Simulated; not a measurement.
## 5-layer 1T-BiSBr (AA) in a perpendicular field

Aim: how the 5-layer 1T-BiSBr (AA) screens a field along its normal, and what the field does to its bands. A positive field points along +c.

Calculated with an electronic-structure code; plane-wave DFT, PBE-D3(BJ), built-in PAW.

## (1) Set-up

The cell holds 15 atoms: 5 Br, 5 Bi and 5 S. Cell: a = 4.156 Å, b = 4.156 Å, c = 84.800 Å, α = 90.0°, β = 90.0°, γ = 120.0°. Regions: layer 1: 1T-BiSBr, 3 atoms (1 Br, 1 Bi and 1 S); layer 2: 1T-BiSBr, 3 atoms (1 Br, 1 Bi and 1 S); layer 3: 1T-BiSBr, 3 atoms (1 Br, 1 Bi and 1 S); layer 4: 1T-BiSBr, 3 atoms (1 Br, 1 Bi and 1 S); layer 5: 1T-BiSBr, 3 atoms (1 Br, 1 Bi and 1 S). Vacuum lies along c.

Coordinates:

```cif
data_structure
_symmetry_space_group_name_H-M 'P 1'
_symmetry_Int_Tables_number 1
_cell_length_a 4.1562
_cell_length_b 4.1562
_cell_length_c 84.8004
_cell_angle_alpha 90.000
_cell_angle_beta 90.000
_cell_angle_gamma 120.000
_cell_volume 1268.62
loop_
_atom_site_label
_atom_site_type_symbol
_atom_site_fract_x
_atom_site_fract_y
_atom_site_fract_z
_atom_site_occupancy
Br1 Br 0.66667 0.33333 0.34139 1
Bi2 Bi 0.00000 0.00000 0.36078 1
S3 S 0.33333 0.66667 0.37559 1
Br4 Br 0.66667 0.33333 0.41215 1
Bi5 Bi 0.00000 0.00000 0.43153 1
S6 S 0.33333 0.66667 0.44634 1
Br7 Br 0.66667 0.33333 0.48290 1
Bi8 Bi 0.00000 0.00000 0.50229 1
S9 S 0.33333 0.66667 0.51710 1
Br10 Br 0.66667 0.33333 0.55366 1
Bi11 Bi 0.00000 0.00000 0.57305 1
S12 S 0.33333 0.66667 0.58785 1
Br13 Br 0.66667 0.33333 0.62441 1
Bi14 Bi 0.00000 0.00000 0.64380 1
S15 S 0.33333 0.66667 0.65861 1
```

## (2) Relaxing the slab

The starting cell is a guess, so the in-plane lattice and the atoms are relaxed first, with the slab cut off from its images along the normal.

The input, input.yaml:

```yaml
crystal:
  lattice:
    - [4.15625, 0.0, 0.0]
    - [-2.078125, 3.5994180845, 0.0]
    - [0.0, 0.0, 84.8003716376]
  atoms:
    - { symbol: Br, position: [0.6666666667, 0.3333333333, 0.3413900133] }
    - { symbol: Bi, position: [0.0, 0.0, 0.3607792799] }
    - { symbol: S, position: [0.3333333333, 0.6666666667, 0.3755888531] }
    - { symbol: Br, position: [0.6666666667, 0.3333333333, 0.4121452967] }
    - { symbol: Bi, position: [0.0, 0.0, 0.4315345633] }
    - { symbol: S, position: [0.3333333333, 0.6666666667, 0.4463441365] }
    - { symbol: Br, position: [0.6666666667, 0.3333333333, 0.4829005801] }
    - { symbol: Bi, position: [0.0, 0.0, 0.5022898467] }
    - { symbol: S, position: [0.3333333333, 0.6666666667, 0.5170994199] }
    - { symbol: Br, position: [0.6666666667, 0.3333333333, 0.5536558635] }
    - { symbol: Bi, position: [0.0, 0.0, 0.5730451301] }
    - { symbol: S, position: [0.3333333333, 0.6666666667, 0.5878547033] }
    - { symbol: Br, position: [0.6666666667, 0.3333333333, 0.6244111469] }
    - { symbol: Bi, position: [0.0, 0.0, 0.6438004135] }
    - { symbol: S, position: [0.3333333333, 0.6666666667, 0.6586099867] }
  periodic: [true, true, false]
kpoints:
  mp_grid: { grid: [12, 12, 1] }
hamiltonian:
  xc: pbe
  dispersion: d3bj
scf:
  occupations: { method: fermi_dirac, width: 0.05 }
  convergence: { dr2_threshold: 1.0e-09 }
relax:
  f_tol: 0.004
  max_steps: 90
  cell: {}
output:
  write_potential: true
  write_density: true
  volumetric_format: npy
```

The run is started by

```
> dft run input.yaml --threads 4 --pin off --max-ram 12288MiB --backend cpu --events-out ev --progress --plain --runs-dir out
```

Numbers of over 12 decimals in the logs are rounded to 6 here.

Output:

```text
Warning: relax.cell: scf.convergence.dr2_threshold = 1e-9 eV is looser than the 1.10161484288e-10 eV advised for a relaxation that steers and ends on the stress (1e-10 eV for each atom of the cell: 15, times the square of relax.cell.stress_2d_tol = 0.05 N/m over 36.9 Å (the atoms' height at the walk's start and 5 Å past either face), 1.355e-2 GPa, over a crystal's default 0.05). What an SCF threshold leaves in a stress goes as its square root, and in the free energy as the threshold itself, and one threshold admits the most on a small cell: [figures from the program's tests cut] Set scf.convergence.dr2_threshold to 1.10161484288e-10 eV or tighter. [rest of the remark cut]
Engine: dft, x86_64-unknown-linux-gnu
Pseudopotentials: kind: paw
Pseudopotential: Br, paw, valence charge 7, recommended cutoff 420 eV (normal), Br.paw
Pseudopotential: Bi, paw, valence charge 15, recommended cutoff 420 eV (normal), Bi.paw
Pseudopotential: S, paw, valence charge 6, recommended cutoff 420 eV (normal), S.paw
Functional definition: PBE
  parameter kappa = 0.804
  parameter beta = 0.066725
  exchange = pbe_x(kappa = kappa, mu = beta*pi^2/3)
  correlation = pbe_c(beta = beta)
Crystal: 15 atoms, lattice volume = 1268.620 Å³
Basis set: ecut = 420 eV, 24445 PW (Γ), exchange–correlation on 60×60×1152 points (8 copies of the dense FFT grid, shifted against one another)
Bands: 85, of which v1, the nominal top of the filled ones, is band 70 counted from 1 (69 counted from 0)
Symmetry: 6 space group operations
Space group: P3m1 (ITA 156), of the structure as read, at distance tolerance 1.1e-4 Å
k-points: 19 of 144 (time reversal used)
Non-local potential: Br, projectors of the file, l = 0: 2, l = 1: 2, l = 2: 2
Non-local potential: Bi, projectors of the file, l = 0: 2, l = 1: 2, l = 2: 2, l = 3: 2
Non-local potential: S, projectors of the file, l = 0: 2, l = 1: 2, l = 2: 2
PAW form: soft (Blöchl's): semilocal exchange-correlation on the pseudo side does not see the compensation charge
PAW one-centre angular grid: Br, 110 points (default); XC on 64 Gauss nodes
PAW one-centre angular grid: Bi, 590 points (default); XC on 64 Gauss nodes
PAW one-centre angular grid: S, 110 points (default); XC on 64 Gauss nodes
Initial density: superposition of atomic densities (neutral atoms: chi_scale 0, normalization atom), corrected by the library's trained network
Initial wavefunctions: pseudopotential atomic-orbital guess
Functional: x = pbe(κ = 0.804, μ = 0.219515), c = pbe(β = 0.066725)
SCF iter   1: F=—  HF=-80420.132863 eV  |F-HF|=—  |Δ(HF+E_count)|=         —  Δρ=8.17e-4  dr2=1.88e-1  ethr=1.77e-3  ⟨swp⟩=17.2  Hψ=11215  notcnv=0  defer=11
preconditioner: auto → Resta (q_TF=auto, 1.890 Å⁻¹)  ε∞=2.2  [insulator: Δε(μ)=1.188 eV  Ē_g=9.173 eV  σ=0.050 eV  W_gap=1.00  n_scr=164 (ndim 8)  ℏωp=9.9 eV  f_vac=0.643  D(μ)=0.00/eV (n_scr^D=0)  ε∞_Penn≈2.2  vacuum switching on, ρ_ref=6.1e-3 e/Å³]
SCF iter   2: F=—  HF=-80420.216449 eV  |F-HF|=—  |Δ(HF+E_count)|=   8.36e-2  Δρ=2.74e-3  dr2=1.21e1  ethr=1.34e-4  ⟨swp⟩=4.2  Hψ=3125  notcnv=0  defer=141
preconditioner: auto → LDOS  [metal: Δε(μ)=0.035 eV  Ē_g=8.900 eV  σ=0.050 eV  W_gap=0.17  n_scr=164 (ndim 8)  ℏωp=9.8 eV  f_vac=0.643  D(μ)=4.66/eV (n_scr^D=22)  β→1.0]
SCF iter   3: F=—  HF=-80420.133262 eV  |F-HF|=—  |Δ(HF+E_count)|=   8.32e-2  Δρ=7.33e-4  dr2=1.03e-1  ethr=1.34e-4  ⟨swp⟩=3.1  Hψ=2545  notcnv=0  defer=105
SCF iter   4: F=—  HF=-80420.127811 eV  |F-HF|=—  |Δ(HF+E_count)|=   5.45e-3  Δρ=4.83e-4  dr2=1.27e-1  ethr=7.38e-5  ⟨swp⟩=2.2  Hψ=2352  notcnv=0  defer=134
SCF iter   5: F=—  HF=-80420.124215 eV  |F-HF|=—  |Δ(HF+E_count)|=   3.60e-3  Δρ=3.49e-4  dr2=9.59e-2  ethr=7.38e-5  ⟨swp⟩=2.1  Hψ=1775  notcnv=0  defer=134
SCF iter   6: F=—  HF=-80420.120172 eV  |F-HF|=—  |Δ(HF+E_count)|=   4.04e-3  Δρ=2.06e-4  dr2=7.32e-2  ethr=6.85e-5  ⟨swp⟩=1.5  Hψ=1728  notcnv=0  defer=132
SCF iter   7: F=—  HF=-80420.115257 eV  |F-HF|=—  |Δ(HF+E_count)|=   4.92e-3  Δρ=1.55e-4  dr2=5.39e-2  ethr=5.23e-5  ⟨swp⟩=1.4  Hψ=1765  notcnv=0  defer=137
SCF iter   8: F=—  HF=-80420.109410 eV  |F-HF|=—  |Δ(HF+E_count)|=   5.85e-3  Δρ=1.08e-4  dr2=1.08e-2  ethr=3.85e-5  ⟨swp⟩=1.8  Hψ=1928  notcnv=0  defer=123
SCF iter   9: F=—  HF=-80420.110810 eV  |F-HF|=—  |Δ(HF+E_count)|=   1.40e-3  Δρ=2.03e-4  dr2=6.67e-2  ethr=7.71e-6  ⟨swp⟩=2.6  Hψ=2282  notcnv=0  defer=120  recentre
SCF iter  10: F=—  HF=-80420.110295 eV  |F-HF|=—  |Δ(HF+E_count)|=   5.15e-4  Δρ=1.04e-4  dr2=1.90e-2  ethr=7.71e-6  ⟨swp⟩=2.2  Hψ=2084  notcnv=0  defer=116
SCF iter  11: F=—  HF=-80420.108775 eV  |F-HF|=—  |Δ(HF+E_count)|=   1.52e-3  Δρ=4.30e-5  dr2=1.29e-4  ethr=7.71e-6  ⟨swp⟩=1.8  Hψ=1683  notcnv=0  defer=112
SCF iter  12: F=—  HF=-80420.108915 eV  |F-HF|=—  |Δ(HF+E_count)|=   1.40e-4  Δρ=3.68e-5  dr2=1.97e-3  ethr=9.22e-8  ⟨swp⟩=3.0  Hψ=2728  notcnv=0  defer=117
SCF iter  13: F=—  HF=-80420.108830 eV  |F-HF|=—  |Δ(HF+E_count)|=   8.51e-5  Δρ=1.67e-5  dr2=2.81e-4  ethr=9.22e-8  ⟨swp⟩=2.1  Hψ=1677  notcnv=0  defer=117
SCF iter  14: F=—  HF=-80420.108808 eV  |F-HF|=—  |Δ(HF+E_count)|=   2.20e-5  Δρ=9.51e-6  dr2=1.03e-5  ethr=9.22e-8  ⟨swp⟩=1.9  Hψ=1628  notcnv=0  defer=117
SCF iter  15: F=—  HF=-80420.108254 eV  |F-HF|=—  |Δ(HF+E_count)|=   5.55e-4  Δρ=4.55e-6  dr2=6.20e-7  ethr=7.38e-9  ⟨swp⟩=2.8  Hψ=2154  notcnv=0  defer=117
SCF iter  16: F=—  HF=-80420.108254 eV  |F-HF|=—  |Δ(HF+E_count)|=   3.36e-8  Δρ=3.06e-6  dr2=3.68e-7  ethr=4.43e-10  ⟨swp⟩=2.9  Hψ=2811  notcnv=0  defer=117
SCF iter  17: F=—  HF=-80420.108254 eV  |F-HF|=—  |Δ(HF+E_count)|=   4.66e-8  Δρ=1.58e-6  dr2=7.58e-8  ethr=2.63e-10  ⟨swp⟩=2.3  Hψ=2127  notcnv=0  defer=117
SCF iter  18: F=—  HF=-80420.108254 eV  |F-HF|=—  |Δ(HF+E_count)|=   4.09e-8  Δρ=1.08e-6  dr2=1.53e-7  ethr=5.41e-11  ⟨swp⟩=2.8  Hψ=2506  notcnv=0  defer=117
SCF iter  19: F=—  HF=-80420.108254 eV  |F-HF|=—  |Δ(HF+E_count)|=   2.30e-9  Δρ=7.30e-7  dr2=9.39e-9  ethr=5.41e-11  ⟨swp⟩=2.6  Hψ=2149  notcnv=0  defer=117
SCF iter  20: F=-80420.108254 eV  HF=-80420.108254 eV  |F-HF|=4.90e-9  |Δ(HF+E_count)|=   1.43e-8  Δρ=3.13e-7  dr2=9.12e-10  ethr=1.00e-12  ⟨swp⟩=10.3  Hψ=14401  notcnv=0
SCF 1 converged in 20 iterations: F = -80420.108254 eV  dr2 = 9.12e-10
  greatest PAW one-centre occupation: 0.990 electrons in one spin orbital (limit 2), on the Bi atom at site 13 (counted from 0), in its partial waves of l = 2
[...]
relax step   6: F+E_penalty+E_count = -80421.31110408 eV  Δ(F+E_penalty+E_count) = -2.866e-3 eV  max|allowed force component| = 9.173e-3 eV/Å  Δτ_max = 0.1025 Å  P = +0.171 N/m  Ω = 1205.665 Å³  energy of the carried Pulay correction = +2.952e-3 eV  fix = [c, alpha, beta]  reactions: c +0.000 N/m  (13 SCF iters, accepted)
[...]
relax step   7: F+E_penalty+E_count = -80421.31120537 eV  Δ(F+E_penalty+E_count) = -1.013e-4 eV  max|allowed force component| = 1.246e-3 eV/Å  Δτ_max = 0.0178 Å  P = +0.017 N/m  Ω = 1206.348 Å³  energy of the carried Pulay correction = +2.919e-3 eV  fix = [c, alpha, beta]  reactions: c +0.000 N/m  (10 SCF iters, accepted)
Initial wavefunctions: pseudopotential atomic-orbital guess (no wavefunctions were taken with the density)
iter 1 solved again at ethr=7.06e-7 eV; its pass at ethr=3.10e-3 eV (dr2=9.89e-4 eV) is discarded
SCF iter   1: F=—  HF=-80421.307945 eV  |F-HF|=—  |Δ(HF+E_count)|=         —  Δρ=3.13e-5  dr2=2.14e-6  ethr=7.06e-7  ⟨swp⟩=6.1  Hψ=17867  notcnv=0
eigensolver tolerance schedule: the retry pair's looser diagonalisation over-reported the residual by 460.02 of it (diagonalisation noise at 0.12 of the residual, at the tolerance the schedule requests for it); recorded, not acted on — ethr = c·dr2/N_el stays at c = 1.0e-1
preconditioner: auto → Resta (q_TF=auto, 1.905 Å⁻¹)  ε∞=2.3  [insulator: Δε(μ)=1.575 eV  Ē_g=8.738 eV  σ=0.050 eV  W_gap=1.00  n_scr=152 (ndim 8)  ℏωp=10.1 eV  f_vac=0.627  D(μ)=0.00/eV (n_scr^D=0)  ε∞_Penn≈2.3  vacuum switching on, ρ_ref=5.5e-3 e/Å³]
SCF iter   2: F=—  HF=-80421.308338 eV  |F-HF|=—  |Δ(HF+E_count)|=   3.93e-4  Δρ=1.51e-5  dr2=4.46e-7  ethr=1.53e-9  ⟨swp⟩=4.2  Hψ=4778  notcnv=0
SCF iter   3: F=—  HF=-80421.308339 eV  |F-HF|=—  |Δ(HF+E_count)|=   8.10e-7  Δρ=3.08e-6  dr2=3.28e-7  ethr=3.18e-10  ⟨swp⟩=3.2  Hψ=3612  notcnv=0
SCF iter   4: F=—  HF=-80421.308339 eV  |F-HF|=—  |Δ(HF+E_count)|=   2.07e-9  Δρ=1.74e-6  dr2=1.10e-7  ethr=2.34e-10  ⟨swp⟩=2.2  Hψ=1988  notcnv=0
SCF iter   5: F=—  HF=-80421.308339 eV  |F-HF|=—  |Δ(HF+E_count)|=  9.46e-10  Δρ=6.07e-7  dr2=1.06e-8  ethr=7.86e-11  ⟨swp⟩=1.4  Hψ=1837  notcnv=0
SCF iter   6: F=-80421.308339 eV  HF=-80421.308339 eV  |F-HF|=3.78e-10  |Δ(HF+E_count)|=  2.47e-10  Δρ=1.76e-7  dr2=4.63e-10  ethr=1.00e-12  ⟨swp⟩=13.3  Hψ=15576  notcnv=0
SCF 8 converged in 6 iterations: F = -80421.308339 eV  dr2 = 4.63e-10
relax step   8: F+E_penalty+E_count = -80421.30833905 eV  Δ(F+E_penalty+E_count) = +2.866e-3 eV  max|allowed force component| = 1.402e-3 eV/Å  Δτ_max = 0.0000 Å  P = +0.016 N/m  Ω = 1206.348 Å³  fix = [c, alpha, beta]  reactions: c +0.000 N/m  stress off target by 1.61e-2 N/m on what of the cell is left free  SCF on the basis re-selected at this cell (its energy is not comparable with the rows above)  (6 SCF iters)
basis re-selected at this cell: Δ(F+E_penalty+E_count) = +2.866e-3 eV, ΔP = -0.000 N/m vs the last step (what re-selecting the basis moved, of the pressure what is left beyond the Pulay correction that the steps carried, after the strain that the cell walked since its last selection, with what the two solves' SCF thresholds leave and, on support functions, any second-order correction that the steps lacked; it is no m [...]
WARN: The output density's exchange-correlation potential varies sharply where the density is thin. Do not read a vacuum level from v_tot or v_xc, or from such a field of the output density. On a cell that repeats whose density bears no net charge and no dipole along the vacuum's axis use v_es (v_loc + v_h of the components); under efield.dipole_correction with no amplitude use v_es + v_field, which holds any externa [...]
SCF converged after 6 iterations
Free energy (F): -80421.308339 eV
Harris-Foulkes:  -80421.308339 eV  (|F-HF|=3.78e-10)
Internal energy: -80421.308339 eV  (E = F + TS)
E sigma→0 (E₀):  -80421.308339 eV
Entropy (-TS):   -0.000000 eV (-0.000 meV/atom)
Fermi energy:    -5.544987 eV
--- Per-component energies (eV) ---
  E_band       = -2502.346502
  E_kinetic    = 2697.880810
  E_local      = -1375435.746476  (includes V_loc(G=0)·N_el)
  E_nonlocal   = 3307.257685
  E_hartree    = 685056.928224
  E_xc         = -2564.868736
  E_vxc        = -1675.041626  (∫ρ·V_xc dr)
  E_paw        = -67547.155560  (= ΣΔE_a)
  E_vpaw       = -1510.553269  (= ΣTr[D̂ρ^β])
  E_aug_tail   = -0.002074  (compensation charges beyond the density's cutoff)
  E_ewald      = 674068.796775
  E_disp       = -4.398987  (pairwise vdW)
  E_smearing   = -0.000000  (= −TS)
  E_closure    = 0.000000  (closes the sum)
  Σ components = -80421.308339   (vs F -80421.308339, Δ=0.00e0)
--- Forces (eV/Å), atoms counted from 1 ---
  atom   1  Br    -0.00000000     0.00000000    -0.00097904
  atom   2  Bi    -0.00000000     0.00000000     0.00074168
  atom   3  S      0.00000000    -0.00000000     0.00016895
  atom   4  Br    -0.00000000     0.00000000    -0.00060987
  atom   5  Bi    -0.00000000     0.00000000    -0.00082594
  atom   6  S      0.00000000    -0.00000000     0.00123773
  atom   7  Br    -0.00000000     0.00000000    -0.00070472
  atom   8  Bi    -0.00000000     0.00000000    -0.00058654
  atom   9  S      0.00000000    -0.00000000     0.00140185
  atom  10  Br    -0.00000000     0.00000000    -0.00057244
  atom  11  Bi    -0.00000000     0.00000000    -0.00075394
  atom  12  S      0.00000000    -0.00000000     0.00132518
  atom  13  Br    -0.00000000     0.00000000    -0.00010589
  atom  14  Bi    -0.00000000     0.00000000     0.00107376
  atom  15  S      0.00000000    -0.00000000    -0.00081173
  max |Σ_I F_I| component: 9.51e-7 eV/Å
--- 2D stress c σ (N/m, compression-positive) ---
        0.016119       0.000000       0.000000
        0.000000       0.016119       0.000000
        0.000000       0.000000       0.000000
  P = ½ c Tr σ = 0.0161 N/m
--- Band table (eV; the first three rows and the last of 19) ---
  k-point 0: bands = [... 66 lower, -6.9286, -6.7726, -6.6294, -6.4952, -4.8307, -4.7491, -4.6955, -4.6459, ... 11 higher]
  k-point 1: bands = [... 66 lower, -6.7484, -6.6194, -6.5142, -6.4055, -4.6345, -4.5506, -4.4833, -4.4176, ... 11 higher]
  k-point 2: bands = [... 66 lower, -6.6873, -6.6044, -6.5213, -6.4162, -4.3554, -4.2372, -4.1367, -4.0379, ... 11 higher]
  k-point 18: bands = [... 66 lower, -7.1292, -6.9439, -6.7680, -6.6066, -3.3685, -3.1532, -2.9954, -2.8955, ... 11 higher]
  the weakly bound empty levels are not read free of the cell's end (no_gap_told)
--- Relaxed structure (7 steps of the walk, 7 accepted, 1 SCFs on fresh bases) ---
  F+E_penalty+E_count = -80421.30833905 eV   max|allowed force component| = 1.402e-3 eV/Å   (the final SCF, on the basis selected at the relaxed cell)
  cell:  # Å, volume = 1206.3485 Å³
    - [4.052959, 0.0, 0]
    - [-2.026479, 3.509965, 0]
    - [0, 0, 84.8003716376]
  atoms:
    - { symbol: Br, position: [0.666667, 0.333333, 0.333072] }
    - { symbol: Bi, position: [-1.184840770377225e-17, 0, 0.356249] }
    - { symbol: S, position: [0.333333, 0.666667, 0.372899] }
    - { symbol: Br, position: [0.666667, 0.333333, 0.406559] }
    - { symbol: Bi, position: [-4.9049530235131074e-18, 0, 0.429659] }
    - { symbol: S, position: [0.333333, 0.666667, 0.446281] }
    - { symbol: Br, position: [0.666667, 0.333333, 0.479827] }
    - { symbol: Bi, position: [1.6560611355026448e-18, 0, 0.502923] }
    - { symbol: S, position: [0.333333, 0.666667, 0.519544] }
    - { symbol: Br, position: [0.666667, 0.333333, 0.553093] }
    - { symbol: Bi, position: [8.22741904945518e-18, 0, 0.576191] }
    - { symbol: S, position: [0.333333, 0.666667, 0.592814] }
    - { symbol: Br, position: [0.666667, 0.333333, 0.626475] }
    - { symbol: Bi, position: [1.5146217871554695e-17, 0, 0.649591] }
    - { symbol: S, position: [0.333333, 0.666667, 0.666271] }
```

It took 8.8 min on 4 threads of AMD EPYC 7R13 (Zen 3), shared host; peak memory 3.3 GiB; 35 min of CPU time.

The steps of the relaxation:

```
step  energy less that of the first step (eV)  largest force component (eV/Å)  volume (Å³)
   1                                   0.0000                          1.4294      1268.62
   2                                  -1.0421                          0.0957      1276.54
   3                                  -1.1778                          0.1076      1224.34
   4                                  -1.1948                          0.0412      1208.61
   5                                  -1.2000                          0.0211      1205.54
   6                                  -1.2028                          0.0092      1205.66
   7                                  -1.2030                          0.0012      1206.35
  8*                                  -1.2001                          0.0014      1206.35
```

Relaxation steps marked * repeat the geometry before them on a plane-wave basis chosen anew for their cell, so energy and pressure can jump there.

Forces are held to the 6 operations that the run works with; a distortion that breaks them can't arise in this run.

```
cell as run  before  after  change
      a (Å)   4.156  4.053  -2.5 %
      b (Å)   4.156  4.053  -2.5 %
```

The atoms that moved most (Å, along periodic axes as changes of fractional coordinates times the final cell, across vacuum about the mean position):

```
atom     dx     dy      dz  length
 Br1  0.000  0.000  -0.705   0.705
 S15  0.000  0.000   0.650   0.650
Bi14  0.000  0.000   0.491   0.491
 Br4  0.000  0.000  -0.474   0.474
 S12  0.000  0.000   0.421   0.421
 Bi2  0.000  0.000  -0.384   0.384
Bi11  0.000  0.000   0.267   0.267
 Br7  0.000  0.000  -0.261   0.261
```

The lattice constant a goes from 4.156 to 4.053 Å.

[end of part 1 of 3]

[Logs are printed without paths, hosts, clocks, repeated set-up lines and the standing remarks that a program may print on its own settings, such as how far it seeks lower states.]

[Hosts, paths, dates, database ids (printed as entryN), source tags and the programs' standing remarks are cut or masked in the printed files.]

[Maps of the electrostatic potential energy from the program leave out the sawtooth potential of an applied field or a dipole correction, so their vacuum need not be flat; planar profiles and work functions include it.]
